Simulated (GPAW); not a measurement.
# A GW chain in GPAW: ZnBr2 (1T monolayer)

Wanted: ground state, empty states, screening and self-energy for ZnBr2 (1T monolayer).

Program: GPAW 26.7.0. Level of theory: LDA and many-body steps on it, plane waves. Results are calculated unless marked as measured.

Report form: the programs' logs are mostly left out.

## 1. The structure

The cell holds 3 atoms: 1 Zn and 2 Br. Its edges and angles: a = 3.498 Å, b = 3.498 Å, c = 13.800 Å, α = 90.0°, β = 90.0°, γ = 120.0°. Vacuum lies along c.

The start is a generated structure, not a measured one.

## 2. Relaxation

This step: GPAW 26.7.0; DFT, LDA, plane waves, PAW.

Gaps follow bond lengths, so the structure is brought to rest first.

The input, run.py:

```python
import json
import numpy as np
from gpaw.mpi import world
from ase import Atoms
from ase.constraints import FixSymmetry
from ase.filters import FrechetCellFilter
from ase.optimize import BFGS
from gpaw import GPAW, PW, FermiDirac

atoms = Atoms(['Zn', 'Br', 'Br'],
    cell=[[3.4978107400, 0.0000000000, 0.0000000000],
      [-1.7489053700, 3.0291929585, 0.0000000000],
      [0.0000000000, 0.0000000000, 13.8000000000]],
    scaled_positions=[[0.0000000000, 0.0000000000, 0.5000000000],
      [0.3333333333, 0.6666666667, 0.6029922840],
      [0.6666666667, 0.3333333333, 0.3970077160]],
    pbc=(True, True, False))
atoms.set_constraint(FixSymmetry(atoms))
atoms.calc = GPAW(mode=PW(700),
    xc='LDA',
    kpts={'size': (9, 9, 1), 'gamma': True},
    occupations=FermiDirac(0.02),
    convergence={'density': 1e-5},
    txt='relax.txt')
steps = []
opt = BFGS(FrechetCellFilter(atoms, mask=[1, 1, 0, 0, 0, 1]), logfile='bfgs.log')
opt.attach(lambda: steps.append([atoms.get_potential_energy(), atoms.cell[:], atoms.positions.copy(), atoms.get_forces()]))
converged = opt.run(fmax=0.03, steps=50)
res = {'converged': bool(converged), 'steps': steps, 'cell': atoms.cell[:], 'frac': atoms.get_scaled_positions()}

if world.rank == 0:
    with open('result.json', 'w') as f:
        json.dump(res, f, default=lambda x: x.tolist())
```

Started as:

```
> mpirun -n 8 gpaw python run.py
```

The job ended after 68 s (8 MPI ranks of Intel Xeon Platinum 8375C at 2.90GHz (Ice Lake), shared host; peak memory 1.9 GiB; 8.9 min of CPU time).

Relaxation path:

```csv
step,energy less that of the first step (eV),largest force (eV/Å)
1,0.0000,0.9452
2,-0.0607,0.7131
3,-0.1753,0.0319
4,-0.1790,0.1287
5,-0.1803,0.1531
6,-0.1829,0.1593
7,-0.1856,0.1154
8,-0.1871,0.0409
9,-0.1874,0.0042
```

The atoms that moved most (Å):

```
atom     dx     dy      dz  length
 Br2  0.000  0.000   0.036   0.036
 Br3  0.000  0.000  -0.036   0.036
```

The relaxed structure:

```xyz
3
Lattice="3.6599 0.0000 0.0000 -1.8299 3.1695 0.0000 0.0000 0.0000 13.8000" Properties=species:S:1:pos:R:3
Zn    0.0000    0.0000    6.9000
Br    0.0000    2.1130    8.3573
Br    1.8299    1.0565    5.4427
```

## 3. Ground state

The ground-state density comes first.

The input, run.py:

```python
import json
import numpy as np
from gpaw.mpi import world
from ase import Atoms
from gpaw import GPAW, PW, FermiDirac

atoms = Atoms(['Zn', 'Br', 'Br'],
    cell=[[3.6598586120, 0.0000000000, 0.0000000000],
      [-1.8299293060, 3.1695305322, 0.0000000000],
      [0.0000000000, 0.0000000000, 13.8000000000]],
    scaled_positions=[[0.0000000000, 0.0000000000, 0.5000000000],
      [0.3333333333, 0.6666666667, 0.6055978815],
      [0.6666666667, 0.3333333333, 0.3944021185]],
    pbc=(True, True, False))
calc = GPAW(mode=PW(600),
    xc='LDA',
    kpts={'size': (9, 9, 1), 'gamma': True},
    occupations=FermiDirac(0.001),
    nbands=-7,
    convergence={'density': 1e-6, 'bands': -3},
    maxiter=100,
    txt='gs.txt')
atoms.calc = calc
res = {'energy': atoms.get_potential_energy()}
kpts = calc.get_ibz_k_points()
res['kpts'] = kpts
res['eigenvalues'] = [calc.get_eigenvalues(kpt=k) for k in range(len(kpts))]
res['n_electrons'] = calc.get_number_of_electrons()
calc.write('gs.gpw')

if world.rank == 0:
    with open('result.json', 'w') as f:
        json.dump(res, f, default=lambda x: x.tolist())
```

Started as:

```
> mpirun -n 8 gpaw python run.py
```

The job ended after 12 s (8 MPI ranks; peak memory 1.4 GiB; 95 s of CPU time).

Numbers from this step:

```
total energy               : -8.537 eV
gap                        : 3.460 eV
k of the valence top       : 0.1111, 0, 0
k of the conduction bottom : 0.4444, 0, 0
least direct gap           : 3.669 eV
```

The gap is indirect, with the least direct gap 0.21 eV higher.

## 4. Empty states on the mesh, 9×9×1 mesh, 270 bands

The sums over transitions need many empty states on a uniform mesh; this step solves for them.

The input, run.py:

```python
import json
import numpy as np
from gpaw.mpi import world
from gpaw import GPAW

calc = GPAW('gs.gpw').fixed_density(kpts={'size': (9, 9, 1), 'gamma': True},
    nbands=315,
    convergence={'bands': 270},
    txt='nscf.txt')
calc.write('full.gpw', mode='all')
res = {}
kpts = calc.get_ibz_k_points()
res['kpts'] = kpts
res['eigenvalues'] = [calc.get_eigenvalues(kpt=k) for k in range(len(kpts))]
res['n_electrons'] = calc.get_number_of_electrons()

if world.rank == 0:
    with open('result.json', 'w') as f:
        json.dump(res, f, default=lambda x: x.tolist())
```

Started as:

```
> mpirun -n 8 gpaw python run.py
```

Elapsed: 2.7 min, on 8 MPI ranks; peak memory 2.2 GiB; 21 min of CPU time.

Numbers from this step:

* gap: 3.460 eV
* k of the valence top: 0.1111, 0, 0
* k of the conduction bottom: 0.4444, 0, 0
* least direct gap: 3.669 eV
* k points computed: 12
* lowest point of the top converged band, above the valence top: 79.2722 eV

On this mesh the gap is 3.460 eV.

## 5. Screening and self-energy, 9×9×1 mesh, 120 bands, screening to 48 eV

Now the one-shot GW correction: screening in the RPA, then the self-energy of the levels asked for.

This step: G0W0 on LDA, plane waves, PAW.

The input, run.py:

```python
import json
import numpy as np
from gpaw.mpi import world
from gpaw.response.g0w0 import G0W0

gw = G0W0('full.gpw',
    filename='gw',
    kpts=[0, 1, 9],
    bands=(11, 15),
    ecut=48,
    nbands=120,
    truncation='2D',
    integrate_gamma='sphere',
    q0_correction=True,
    frequencies={'type': 'nonlinear', 'domega0': 0.15, 'omega2': 15.0},
    eta=0.1,
    nblocksmax=True)
gw.calculate()
res = {mode: {k: v for k, v in r.items() if k != 'sigma_eskwn'}
       for mode, r in gw.all_results.items()}

if world.rank == 0:
    with open('result.json', 'w') as f:
        json.dump(res, f, default=lambda x: x.tolist())
```

Started as:

```
> mpirun -n 8 gpaw python run.py
```

It took 5.9 min on 8 MPI ranks; peak memory 3.8 GiB; 47 min of CPU time.

Numbers from this step:

| Item | Value |
| --- | --- |
| G0W0 gap on the points computed | 6.166 eV |
| least direct G0W0 gap on the computed points | 6.310 eV |
| Z at the valence top | 0.7936 |
| Z at the conduction bottom | 0.8219 |
| starting gap on the mesh | 3.460 eV |
| k of the valence top | 0.1111, 0, 0 |
| k of the conduction bottom | 0.4444, 0, 0 |

The gap on the mesh goes from 3.46 eV to 6.17 eV, a correction of +2.71 eV.

Limits: finite bands, cutoff and mesh; no spin-orbit coupling. v1 is the top filled band, c1 the lowest empty one. The levels before and after the correction (eV, zero at the valence-band top of each column):

|  | conduction bottom | valence top |
| --- | --- | --- |
| Kohn-Sham | 3.46 | 0.00 |
| G0W0 | 6.17 | 0.00 |

```csv
,level,energy (eV)
Kohn-Sham,(0.111 0 0) v2,-0.466
Kohn-Sham,(0.111 0 0) v1,0.000
Kohn-Sham,(0.111 0 0) c1,4.154
Kohn-Sham,(0.111 0 0) c2,5.952
Kohn-Sham,(0.444 0 0) v2,-0.570
Kohn-Sham,(0.444 0 0) v1,-0.239
Kohn-Sham,(0.444 0 0) c1,3.460
Kohn-Sham,(0.444 0 0) c2,6.184
G0W0,(0.111 0 0) v2,-0.523
G0W0,(0.111 0 0) v1,0.000
G0W0,(0.111 0 0) c1,6.840
G0W0,(0.111 0 0) c2,8.404
G0W0,(0.444 0 0) v2,-0.795
G0W0,(0.444 0 0) v1,-0.335
G0W0,(0.444 0 0) c1,6.166
G0W0,(0.444 0 0) c2,8.616
```

## 6. Where the time went

Times are wall times on 8 MPI ranks of Intel Xeon Platinum 8375C at 2.90GHz (Ice Lake), shared host, good to a factor of about two.

```
                     step     time  share  memory (GiB)
               relaxation     68 s   12 %           1.9
             ground state     12 s    2 %           1.4
 empty states on the mesh  2.7 min   27 %           2.2
screening and self-energy  5.9 min   60 %           3.8
```

## 7. What came out

```json
{
 "LDA gap": "3.46 eV, indirect",
 "G0W0 gap on the mesh": "6.17 eV",
 "GW settings": "9×9×1 mesh, 120 bands, screening to 48 eV, full frequency, Hilbert transform",
 "known limits": "not at the basis limit; no spin-orbit coupling"
}
```

G0W0 moves the gap on the mesh from 3.46 eV to 6.17 eV (+2.71 eV), with Z of 0.79 and 0.82 at the edges. Only 3 of the mesh's irreducible points were corrected, so a valley elsewhere could overtake. The dearest step here is «screening and self-energy». Bands and cutoff are finite, so the gap is not at the basis limit. The miss can reach some tenths of an eV and take either sign; the mesh is an error of its own. These stock PAW sets were not made for GW; the filled d or f shell of Br lies in the frozen core, which bears on start and correction. In the G0W0 run levels were corrected at 3 k points alone, so a gap called «on the mesh» is the least over those, and an edge elsewhere would be missed. The many-body steps are scalar-relativistic: spin-orbit coupling is not in them.

[Paths, hosts, dates, memory and timing lines, banners, echoed tables and standing remarks are left out of the program output.]

[Logs are printed without paths, hosts, clocks, repeated set-up lines and the standing remarks that a program may print on its own settings, such as how far it seeks lower states.]

[Runs of the session that timed out or met a known fault of the program may be left out.]

[Hosts, paths, dates, database ids (printed as entryN), source tags and the programs' standing remarks are cut or masked in the printed files.]
